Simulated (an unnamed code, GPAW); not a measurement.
## Ballistic transport through a carbon nanotube (4, 4); a Co atom over a ring, cheap and dear

How well does a carbon nanotube (4, 4); a Co atom over a ring conduct at low bias, and how far do basis and functional move the answer?

Method: GPAW LCAO, PAW setups; Landauer transmission from Green's functions with principal layers (ASE), zero bias, in GPAW 26.7.0 and the unnamed code.

## Step 1: Starting point

The cell holds 193 atoms: 192 C and 1 Co. Its edges and angles: a = 13.424 Å, b = 13.424 Å, c = 29.514 Å, α = 90.0°, β = 90.0°, γ = 90.0°. Regions: left lead, 80 atoms (80 C); channel, 33 atoms (32 C and 1 Co); right lead, 80 atoms (80 C). Vacuum lies along a and b. The structure is stacked along c, and the current runs across the ab planes.

## Step 2: Plane waves, PBE

Plane waves give the reference curve, free of the bias of atom-centred orbitals.

Contents of input.yaml:

```yaml
crystal:
  lattice:
    - [13.4240004606, 0.0, 0.0]
    - [0.0, 13.4240004606, 0.0]
    - [0.0, 0.0, 29.514145761]
  atoms:
    - { symbol: C, position: [0.297973768, 0.5, 0.0208333333] }
    - { symbol: C, position: [0.325040151, 0.398986884, 0.0208333333] }
    - { symbol: C, position: [0.398986884, 0.674959849, 0.0208333333] }
    - { symbol: C, position: [0.5, 0.702026232, 0.0208333333] }
    - { symbol: C, position: [0.5, 0.297973768, 0.0208333333] }
    - { symbol: C, position: [0.601013116, 0.325040151, 0.0208333333] }
    - { symbol: C, position: [0.674959849, 0.601013116, 0.0208333333] }
    - { symbol: C, position: [0.702026232, 0.5, 0.0208333333] }
    - { symbol: C, position: [0.304857645, 0.552288236, 0.0625] }
    - { symbol: C, position: [0.357145881, 0.642854119, 0.0625] }
    - { symbol: C, position: [0.357145881, 0.357145881, 0.0625] }
    - { symbol: C, position: [0.447711764, 0.304857645, 0.0625] }
    - { symbol: C, position: [0.552288236, 0.695142355, 0.0625] }
    - { symbol: C, position: [0.642854119, 0.642854119, 0.0625] }
    - { symbol: C, position: [0.642854119, 0.357145881, 0.0625] }
    - { symbol: C, position: [0.695142355, 0.447711764, 0.0625] }
    - { symbol: C, position: [0.297973768, 0.5, 0.1041666667] }
    - { symbol: C, position: [0.325040151, 0.398986884, 0.1041666667] }
    - { symbol: C, position: [0.398986884, 0.674959849, 0.1041666667] }
    - { symbol: C, position: [0.5, 0.702026232, 0.1041666667] }
    - { symbol: C, position: [0.5, 0.297973768, 0.1041666667] }
    - { symbol: C, position: [0.601013116, 0.325040151, 0.1041666667] }
    - { symbol: C, position: [0.674959849, 0.601013116, 0.1041666667] }
    - { symbol: C, position: [0.702026232, 0.5, 0.1041666667] }
    - { symbol: C, position: [0.304857645, 0.552288236, 0.1458333333] }
    - { symbol: C, position: [0.357145881, 0.642854119, 0.1458333333] }
    - { symbol: C, position: [0.357145881, 0.357145881, 0.1458333333] }
    - { symbol: C, position: [0.447711764, 0.304857645, 0.1458333333] }
    - { symbol: C, position: [0.552288236, 0.695142355, 0.1458333333] }
    - { symbol: C, position: [0.642854119, 0.642854119, 0.1458333333] }
[... 157 atom lines left out ...]
    - { symbol: C, position: [0.357145881, 0.357145881, 0.9791666667] }
    - { symbol: C, position: [0.447711764, 0.304857645, 0.9791666667] }
    - { symbol: C, position: [0.552288236, 0.695142355, 0.9791666667] }
    - { symbol: C, position: [0.642854119, 0.642854119, 0.9791666667] }
    - { symbol: C, position: [0.642854119, 0.357145881, 0.9791666667] }
    - { symbol: C, position: [0.695142355, 0.447711764, 0.9791666667] }
magnetization:
  spin_polarized: true
kpoints:
  mp_grid: { grid: [1, 1, 3] }
hamiltonian:
  xc: pbe
  pseudopotentials: { kind: paw, paw: { folder: soft_1 } }
scf:
  occupations: { method: fermi_dirac, width: 0.1 }
output:
  transmission:
    leads: [[0, 16]]
    e_range: [-2, 2]
    de: 0.05
    kmesh: [1, 1]
    reduced_basis: true
  write_potential: true
  write_density: true
  volumetric_format: npy
  elf: true
```

Run with:

```sh
$ dft run input.yaml --threads 4 --pin off --max-ram 12288MiB --backend cpu --events-out ev --progress --plain --runs-dir out
```

Numbers of over 12 decimals in the logs are rounded to 6 here.

Log:

```text
Engine: dft, aarch64-unknown-linux-gnu
Pseudopotentials: kind: paw
Pseudopotential: C, paw, valence charge 4, recommended cutoff 420 eV (normal), soft_1/C.paw
Pseudopotential: Co, paw, valence charge 17, recommended cutoff 420 eV (normal), soft_1/Co.paw
Functional definition: PBE
  parameter kappa = 0.804
  parameter beta = 0.066725
  exchange = pbe_x(kappa = kappa, mu = beta*pi^2/3)
  correlation = pbe_c(beta = beta)
Error: memory limit exceeded: the `transmission` phase of `transmission` needs 14.45 GiB against the run's memory maximum of 12.00 GiB; largest carriers: transmission 10.22 GiB, source scf state 3.67 GiB, unmodelled-tail allowance 0.36 GiB, source scf tables 0.20 GiB; the layers of output.transmission grow with the square of the cell's cross-section: a lower cutoff or a narrower output.transmission.e_range takes less, and so, most of all in a narrow cell, does a wider de; where no e_range is typed, a fill by count is planned with a gap of 40 thermal energies
with nothing else changed it takes a maximum of at least 14.45 GiB, with nothing to spare, and 15.90 GiB leaves up to a tenth: --max-ram 15.90GiB where that set the maximum, else more of the term that did, and with no share typed, where 15.90 GiB is over 0.88 of the host's memory or its container's limit, a share of 0.88 or more that holds the maximum too (--max-ram-frac F), where one does; The budget is ten eleventh [...]
`transmission` follows the SCF: where the deck gives it k-points, a mesh or a band count of its own, those are what to reduce (not on a resume, whose deck is fixed)
```

Wall time 5.2 s (4 threads of Arm Neoverse V1, shared host); peak memory 0.38 GiB.

The program refused the input before any cycle.

The program's message: “Error: memory limit exceeded: the `transmission` phase of `transmission` needs 14.45 GiB against the run's memory maximum of 12.00 GiB; largest carriers: transmission 10.22 GiB, source scf state 3.67 …”

## Step 3: GPAW, szp

The second zeta is dropped, the polarisation orbitals stay.

This step: GPAW LCAO, PAW setups; Landauer transmission from Green's functions with principal layers (ASE), zero bias (GPAW 26.7.0).

Contents of run.py:

```python
import json
import numpy as np
from ase import Atoms
from ase.transport.calculators import TransportCalculator
from gpaw import GPAW, FermiDirac
from gpaw.lcao.tools import get_lcao_hamiltonian
from scipy.linalg import eigh

# The junction with lead layers at both ends, along the third cell vector
device = Atoms(
    ['C', 'C', 'C', 'C', 'C', 'C', 'C', 'C', 'C', 'C', 'C', 'C', 'C', 'C', 'C', 'C', 'C', 'C', 'C', 'C', 'C', 'C', 'C', 'C', 'C', 'C', 'C', 'C', 'C', 'C', 'C', 'C', 'C', 'C', 'C', 'C', 'C', 'C', 'C', 'C', 'C', 'C', 'C', 'C', 'C', 'C', 'C', 'C', 'C', 'C', 'C', 'C', 'C', 'C', 'C', 'C', 'C', 'C', 'C', 'C', 'C', 'C', 'C', 'C', 'C', 'C', 'C', 'C', 'C', 'C', 'C', 'C', 'C', 'C', 'C', 'C', 'C', 'C', 'C', 'C', 'C', 'C', 'C', 'C', 'C', 'C', 'C', 'C', 'C', 'C', 'C', 'Co', 'C', 'C', 'C', 'C', 'C', 'C', 'C', 'C', 'C', 'C', 'C', 'C', 'C', 'C', 'C', 'C', 'C', 'C', 'C', 'C', 'C', 'C', 'C', 'C', 'C', 'C', 'C', 'C', 'C', 'C', 'C', 'C', 'C', 'C', 'C', 'C', 'C', 'C', 'C', 'C', 'C', 'C', 'C', 'C', 'C', 'C', 'C', 'C', 'C', 'C', 'C', 'C', 'C', 'C', 'C', 'C', 'C', 'C', 'C', 'C', 'C', 'C', 'C', 'C', 'C', 'C', 'C', 'C', 'C', 'C', 'C', 'C', 'C', 'C', 'C', 'C', 'C', 'C', 'C', 'C', 'C', 'C', 'C', 'C', 'C', 'C', 'C', 'C', 'C', 'C', 'C', 'C', 'C', 'C', 'C', 'C', 'C', 'C', 'C', 'C', 'C'],
    positions=[
        [4.00000, 6.71200, 0.61488],
        [4.36334, 5.35600, 0.61488],
        [5.35600, 9.06066, 0.61488],
        [6.71200, 9.42400, 0.61488],
        [6.71200, 4.00000, 0.61488],
        [8.06800, 4.36334, 0.61488],
        [9.06066, 8.06800, 0.61488],
        [9.42400, 6.71200, 0.61488],
        [4.09241, 7.41392, 1.84463],
        [4.79433, 8.62967, 1.84463],
        [4.79433, 4.79433, 1.84463],
        [6.01008, 4.09241, 1.84463],
        [7.41392, 9.33159, 1.84463],
        [8.62967, 8.62967, 1.84463],
        [8.62967, 4.79433, 1.84463],
        [9.33159, 6.01008, 1.84463],
        [4.00000, 6.71200, 3.07439],
        [4.36334, 5.35600, 3.07439],
        [5.35600, 9.06066, 3.07439],
        [6.71200, 9.42400, 3.07439],
        [6.71200, 4.00000, 3.07439],
        [8.06800, 4.36334, 3.07439],
        [9.06066, 8.06800, 3.07439],
        [9.42400, 6.71200, 3.07439],
        [4.09241, 7.41392, 4.30415],
        [4.79433, 8.62967, 4.30415],
        [4.79433, 4.79433, 4.30415],
        [6.01008, 4.09241, 4.30415],
        [7.41392, 9.33159, 4.30415],
        [8.62967, 8.62967, 4.30415],
[... 157 atom lines left out ...]
        [4.79433, 4.79433, 28.89927],
        [6.01008, 4.09241, 28.89927],
        [7.41392, 9.33159, 28.89927],
        [8.62967, 8.62967, 28.89927],
        [8.62967, 4.79433, 28.89927],
        [9.33159, 6.01008, 28.89927]],
    cell=[[13.424, 0.0, 0.0], [0.0, 13.424, 0.0], [0.0, 0.0, 29.51415]],
    pbc=True,
    magmoms=[0.0, 0.0, 0.0, 0.0, 0.0, 0.0, 0.0, 0.0, 0.0, 0.0, 0.0, 0.0, 0.0, 0.0, 0.0, 0.0, 0.0, 0.0, 0.0, 0.0, 0.0, 0.0, 0.0, 0.0, 0.0, 0.0, 0.0, 0.0, 0.0, 0.0, 0.0, 0.0, 0.0, 0.0, 0.0, 0.0, 0.0, 0.0, 0.0, 0.0, 0.0, 0.0, 0.0, 0.0, 0.0, 0.0, 0.0, 0.0, 0.0, 0.0, 0.0, 0.0, 0.0, 0.0, 0.0, 0.0, 0.0, 0.0, 0.0, 0.0, 0.0, 0.0, 0.0, 0.0, 0.0, 0.0, 0.0, 0.0, 0.0, 0.0, 0.0, 0.0, 0.0, 0.0, 0.0, 0.0, 0.0, 0.0, 0.0, 0.0, 0.5, 0.0, 0.5, 0.0, 0.0, 0.0, 0.0, 0.0, 0.0, 0.0, 0.0, 2.0, 0.0, 0.0, 0.0, 0.0, 0.0, 0.0, 0.0, 0.5, 0.0, 0.5, 0.0, 0.0, 0.0, 0.0, 0.0, 0.0, 0.0, 0.0, 0.5, 0.0, 0.0, 0.0, 0.0, 0.0, 0.0, 0.0, 0.0, 0.0, 0.0, 0.0, 0.0, 0.0, 0.0, 0.0, 0.0, 0.0, 0.0, 0.0, 0.0, 0.0, 0.0, 0.0, 0.0, 0.0, 0.0, 0.0, 0.0, 0.0, 0.0, 0.0, 0.0, 0.0, 0.0, 0.0, 0.0, 0.0, 0.0, 0.0, 0.0, 0.0, 0.0, 0.0, 0.0, 0.0, 0.0, 0.0, 0.0, 0.0, 0.0, 0.0, 0.0, 0.0, 0.0, 0.0, 0.0, 0.0, 0.0, 0.0, 0.0, 0.0, 0.0, 0.0, 0.0, 0.0, 0.0, 0.0, 0.0, 0.0, 0.0, 0.0, 0.0, 0.0, 0.0, 0.0, 0.0, 0.0, 0.0, 0.0, 0.0, 0.0, 0.0])

# One principal layer of the lead: the first 48 atoms of the device
lead = Atoms(
    ['C', 'C', 'C', 'C', 'C', 'C', 'C', 'C', 'C', 'C', 'C', 'C', 'C', 'C', 'C', 'C', 'C', 'C', 'C', 'C', 'C', 'C', 'C', 'C', 'C', 'C', 'C', 'C', 'C', 'C', 'C', 'C', 'C', 'C', 'C', 'C', 'C', 'C', 'C', 'C', 'C', 'C', 'C', 'C', 'C', 'C', 'C', 'C'],
    positions=[
        [4.00000, 6.71200, 0.61488],
        [4.36334, 5.35600, 0.61488],
        [5.35600, 9.06066, 0.61488],
        [6.71200, 9.42400, 0.61488],
        [6.71200, 4.00000, 0.61488],
        [8.06800, 4.36334, 0.61488],
        [9.06066, 8.06800, 0.61488],
        [9.42400, 6.71200, 0.61488],
        [4.09241, 7.41392, 1.84463],
        [4.79433, 8.62967, 1.84463],
        [4.79433, 4.79433, 1.84463],
        [6.01008, 4.09241, 1.84463],
        [7.41392, 9.33159, 1.84463],
        [8.62967, 8.62967, 1.84463],
        [8.62967, 4.79433, 1.84463],
        [9.33159, 6.01008, 1.84463],
        [4.00000, 6.71200, 3.07439],
        [4.36334, 5.35600, 3.07439],
        [5.35600, 9.06066, 3.07439],
        [6.71200, 9.42400, 3.07439],
        [6.71200, 4.00000, 3.07439],
        [8.06800, 4.36334, 3.07439],
        [9.06066, 8.06800, 3.07439],
        [9.42400, 6.71200, 3.07439],
        [4.09241, 7.41392, 4.30415],
        [4.79433, 8.62967, 4.30415],
        [4.79433, 4.79433, 4.30415],
        [6.01008, 4.09241, 4.30415],
        [7.41392, 9.33159, 4.30415],
        [8.62967, 8.62967, 4.30415],
        [8.62967, 4.79433, 4.30415],
        [9.33159, 6.01008, 4.30415],
        [4.00000, 6.71200, 5.53390],
        [4.36334, 5.35600, 5.53390],
        [5.35600, 9.06066, 5.53390],
        [6.71200, 9.42400, 5.53390],
        [6.71200, 4.00000, 5.53390],
        [8.06800, 4.36334, 5.53390],
        [9.06066, 8.06800, 5.53390],
        [9.42400, 6.71200, 5.53390],
        [4.09241, 7.41392, 6.76366],
        [4.79433, 8.62967, 6.76366],
        [4.79433, 4.79433, 6.76366],
        [6.01008, 4.09241, 6.76366],
        [7.41392, 9.33159, 6.76366],
        [8.62967, 8.62967, 6.76366],
        [8.62967, 4.79433, 6.76366],
        [9.33159, 6.01008, 6.76366]],
    cell=[[13.424, 0.0, 0.0], [0.0, 13.424, 0.0], [0.0, 0.0, 7.37854]],
    pbc=True,
    magmoms=[0.0, 0.0, 0.0, 0.0, 0.0, 0.0, 0.0, 0.0, 0.0, 0.0, 0.0, 0.0, 0.0, 0.0, 0.0, 0.0, 0.0, 0.0, 0.0, 0.0, 0.0, 0.0, 0.0, 0.0, 0.0, 0.0, 0.0, 0.0, 0.0, 0.0, 0.0, 0.0, 0.0, 0.0, 0.0, 0.0, 0.0, 0.0, 0.0, 0.0, 0.0, 0.0, 0.0, 0.0, 0.0, 0.0, 0.0, 0.0])

settings = dict(mode='lcao', basis='szp(dzp)', xc='PBE', h=0.18,
                occupations=FermiDirac(0.1), maxiter=250,
                mixer=dict(beta=0.05, nmaxold=8, weight=100.0),
                convergence=dict(density=0.0001))
energies = np.arange(-2, 2 + 1e-9, 0.05)
eta = 0.0001
n1, n2 = 1, 1
# k and -k transmit alike, so half of the mesh across the current serves
mesh = [(i, j) for i in range(n1) for j in range(n2) if (i, j) <= (-i % n1, -j % n2)]
weights = np.array([1 if (i, j) == (-i % n1, -j % n2) else 2 for i, j in mesh]) / (n1 * n2)


def ground_state(atoms, size, txt):
    atoms.calc = GPAW(kpts={'size': size, 'gamma': True}, symmetry={'tolerance': 1e-3}, txt=txt, **settings)
    atoms.get_potential_energy()
    return atoms.calc.get_fermi_level()


def blocks(atoms, fermi, points, nz, cells):
    """H - E_F S and S between cell 0 and the cells above it, at each point across the current."""
    kz = np.arange(nz) / nz
    calc = atoms.calc.fixed_density(kpts=[(*k, z) for k in points for z in kz], symmetry='off', txt=None)
    H, S = get_lcao_hamiltonian(calc)
    H = (H - fermi * S).reshape(len(H), len(points), nz, *S.shape[1:])
    S = S.reshape(H.shape[1:])
    phases = [np.exp(-2j * np.pi * kz * R) / nz for R in cells]
    return [(np.einsum('skzij,z->ksij', H, p), np.einsum('kzij,z->kij', S, p)) for p in phases]


def pair(a, b):
    return np.block([[a, b], [b.T.conj(), a]])


def count_channels(h, s, cells, nk=240):
    """Half the number of times that the lead's bands cross each energy, unfolded to its shortest repeat."""
    b = len(h) // cells
    bands = []
    for k in (np.arange(nk + 1) + 0.5) / nk:
        hk, sk = h[:b, :b].copy(), s[:b, :b].copy()
        for R in range(1, cells):
            phase, block = np.exp(2j * np.pi * k * R), slice(R * b, (R + 1) * b)
            hk += h[:b, block] * phase + (h[:b, block] * phase).T.conj()
            sk += s[:b, block] * phase + (s[:b, block] * phase).T.conj()
        w, u = eigh(sk)
        x = u[:, w > 1e-5] / w[w > 1e-5]**0.5  # drop near-dependent combinations
        bands.append(np.r_[eigh(x.T.conj() @ hk @ x, eigvals_only=True), [1e9] * (w <= 1e-5).sum()])
    below = np.array(bands)[:, :, None] < energies
    return (below[1:] != below[:-1]).sum((0, 1)) / 2


fermi_lead = ground_state(lead, (1, 1, 15), 'lead.txt')
fermi_device = ground_state(device, (1, 1, 3), 'device.txt')
T, channels, eigen, tail, misfit, shifts = [], [], [], 0.0, 0.0, []
for first in range(0, len(mesh), 1):
    points = [(i / n1, j / n2) for i, j in mesh[first:first + 1]]
    (H0k, S0k), (H1k, S1k), (H2k, _) = blocks(lead, fermi_lead, points, 5, range(3))
    [(Hk, Sk)] = blocks(device, fermi_device, points, 2, [0])
    tail = max(tail, abs(H2k).max())
    for H0, S0, H1, S1, H, S in zip(H0k, S0k, H1k, S1k, Hk, Sk):
        n = len(S0)
        # Shift the lead onto the potential of the device's first layer
        shift = ((H[:, 0, 0] - H0[:, 0, 0]) / S0[0, 0]).real.mean()
        shifts.append(shift)
        misfit = max(misfit, abs(H[:, :n, :n] - H0 - shift * S0).max())
        Tk, Ck, Ek = [], [], []
        for s in range(len(H)):
            t = s % len(H0)  # a lead without moments serves both spins
            h1, s1 = pair(H0[t] + shift * S0, H1[t] + shift * S1), pair(S0, S1)
            leads = dict(h1=h1, s1=s1, energies=energies, eta=eta, eta1=eta, eta2=eta)
            calc = TransportCalculator(h=H[s], s=S, eigenchannels=3, **leads)
            Tk.append(calc.get_transmission())
            Ek.append(np.sort(calc.eigenchannels_ne, axis=0)[::-1])
            Ck.append(count_channels(h1, s1, 6))
        T.append(Tk)
        channels.append(Ck)
        eigen.append(Ek)
T, channels = np.array(T), np.array(channels)
mean, open_channels = np.einsum('kse,k->se', T, weights), np.einsum('kse,k->se', channels, weights)

print(f'basis functions: device {len(S)}, principal layer {n}')
print(f'Fermi level: lead {fermi_lead:.4f} eV, device {fermi_device:.4f} eV; lead shifted by {np.mean(shifts):.4f} eV')
print(f'largest coupling past the next layer {tail:.2e} eV, largest misfit of the first layer {misfit:.3f} eV')
print('  E-E_F (eV)   ' + 'T up        T down      channels up  channels down')
for e, t, c in zip(energies, mean.T, open_channels.T):
    print(f'{e:10.3f}  ', *[f'{x:11.4e}' for x in t], *[f'{x:9.4f}' for x in c])

kT = 8.617333e-5 * 500
fine = np.linspace(energies[0], energies[-1], 4001)
both = np.exp(np.interp(fine, energies, np.log(np.maximum(mean.sum(0) * 2 / len(mean), 1e-30))))
fermi = lambda mu: 1 / (1 + np.exp(np.clip((fine - mu) / kT, -200, 200)))
slope = fermi(0) * (1 - fermi(0)) / kT
G = np.trapezoid(both * slope, fine) / 2
seebeck = -np.trapezoid(both * slope * fine, fine) / (2 * G * 500) * 1e6
print(f'conductance at 500 K: {G:.5g} G0 a cell; thermopower {seebeck:.4g} uV/K')
bias = [0.1, 0.2, 0.5, 1.0, 1.5, 2.0]
current = [38.74 * np.trapezoid(both * (fermi(V / 2) - fermi(-V / 2)), fine) for V in bias]
for V, I in zip(bias, current):
    print(f'current from the zero-bias T(E) at {V} V: {I:.5g} uA')
zero = abs(energies).argmin()
json.dump(dict(energies=energies.tolist(), T=mean.tolist(), channels=open_channels.tolist(), G=G, seebeck=seebeck,
               bias=bias, current=current, tail=tail, misfit=misfit, shift=np.mean(shifts), n_device=len(S), n_lead=n,
               fermi=[fermi_lead, fermi_device], energy=device.get_potential_energy(),
               moments=device.get_magnetic_moments().tolist(), mesh=mesh, weights=weights.tolist(),
               T_k=T[:, :, zero].tolist(), eigen=np.array(eigen[0]).tolist()), open('result.json', 'w'))
```

Run with:

```sh
$ OMP_NUM_THREADS=1 OPENBLAS_NUM_THREADS=1 python run.py
```

Log:

```text
basis functions: device 1737, principal layer 432
Fermi level: lead -2.5698 eV, device -2.3232 eV; lead shifted by -0.0130 eV
largest coupling past the next layer 4.46e-15 eV, largest misfit of the first layer 0.032 eV
  E-E_F (eV)   T up        T down      [channel counts left out]
    -2.000    2.2332e+00  2.8523e+00
    -1.950    2.6565e+00  2.6524e+00
    -1.900    3.0867e+00  2.4155e+00
    -1.850    2.9062e+00  2.3287e+00
    -1.800    2.2212e+00  2.2963e+00
    -1.750    9.7650e-01  9.9618e-01
    -1.700    5.4962e-01  9.9539e-01
    -1.650    1.8733e+00  1.4930e+00
    -1.600    1.9402e+00  1.6262e+00
    -1.550    1.9638e+00  1.6735e+00
    -1.500    1.9655e+00  1.7009e+00
    -1.450    1.9621e+00  1.7200e+00
    -1.400    1.9589e+00  1.7329e+00
    -1.350    1.9566e+00  1.7387e+00
    -1.300    1.9551e+00  1.7348e+00
    -1.250    1.9539e+00  1.7157e+00
[...]
1.650    6.6173e+00  6.2854e+00
     1.700    6.6246e+00  6.2979e+00
     1.750    6.6302e+00  6.3088e+00
     1.800    6.6344e+00  6.3184e+00
     1.850    6.6253e+00  6.3297e+00
     1.900    6.6361e+00  6.3347e+00
     1.950    6.6319e+00  6.3412e+00
     2.000    6.6167e+00  6.3468e+00
conductance at 500 K: 1.6631 G0 a cell; thermopower 4.212 uV/K
current from the zero-bias T(E) at 0.1 V: 12.945 uA
current from the zero-bias T(E) at 0.2 V: 26.205 uA
current from the zero-bias T(E) at 0.5 V: 68.058 uA
current from the zero-bias T(E) at 1.0 V: 136.59 uA
current from the zero-bias T(E) at 1.5 V: 204.85 uA
current from the zero-bias T(E) at 2.0 V: 275.86 uA
```

This step gave:

```yaml
conductance: 1.663 G₀
thermopower: 4.212 μV/K
largest_coupling_past_the_next_principal_layer: 4.46e-15 eV
largest_misfit_of_the_first_principal_layer: 0.03157 eV
shift_that_aligns_the_lead: -0.01303 eV
basis_functions_of_the_junction: 1737
basis_functions_of_a_principal_layer: 432
transmission_at_the_fermi_level_spin_up: 1.971
transmission_at_the_fermi_level_spin_down: 1.278
```

Each spin. The transmission, zone mean by energy, zero at the Fermi level:

| energy (eV) | T, spin up | T, spin down |
| --- | --- | --- |
| -2.00 | 2.23 | 2.85 |
| -1.90 | 3.09 | 2.42 |
| -1.85 | 2.91 | 2.33 |
| -1.70 | 0.550 | 0.995 |
| -1.60 | 1.94 | 1.63 |
| -1.45 | 1.96 | 1.72 |
| -1.30 | 1.96 | 1.73 |
| -1.15 | 1.95 | 1.54 |
| -1.05 | 1.95 | 1.43 |
| -0.90 | 1.95 | 1.04 |
| -0.75 | 1.96 | 1.54 |
| -0.60 | 1.96 | 1.68 |
| -0.50 | 1.96 | 1.72 |
| -0.35 | 1.96 | 1.74 |
| -0.20 | 1.97 | 1.72 |
| -0.05 | 1.97 | 1.54 |
| 0.00 | 1.97 | 1.28 |
| 0.05 | 1.97 | 0.875 |
| 0.20 | 1.98 | 1.75 |
| 0.35 | 1.98 | 1.52 |
| 0.50 | 1.97 | 1.00 |
| 0.60 | 1.96 | 1.56 |
| 0.75 | 1.82 | 1.83 |
| 0.90 | 1.32 | 1.58 |
| 1.05 | 2.91 | 3.33 |
| 1.15 | 2.80 | 3.68 |
| 1.30 | 6.49 | 6.00 |
| 1.45 | 6.63 | 6.27 |
| 1.60 | 6.61 | 6.27 |
| 1.70 | 6.62 | 6.30 |
| 1.85 | 6.63 | 6.33 |
| 2.00 | 6.62 | 6.35 |

Not self-consistent under bias; the bias window is split evenly. The current through one cell, from the zero-bias transmission by bias:

| bias (V) | current through one cell, from the zero-bias transmission (μA) |
| --- | --- |
| 0.100 | 12.9 |
| 0.200 | 26.2 |
| 0.500 | 68.1 |
| 1.000 | 137 |
| 1.500 | 205 |
| 2.000 | 276 |

(Part 1 of 4 ends here.)

[Logs are printed without paths, hosts, clocks, repeated set-up lines and the standing remarks that a program may print on its own settings, such as how far it seeks lower states.]

[Hosts, paths, dates, database ids (printed as entryN), source tags and the programs' standing remarks are cut or masked in the printed files.]
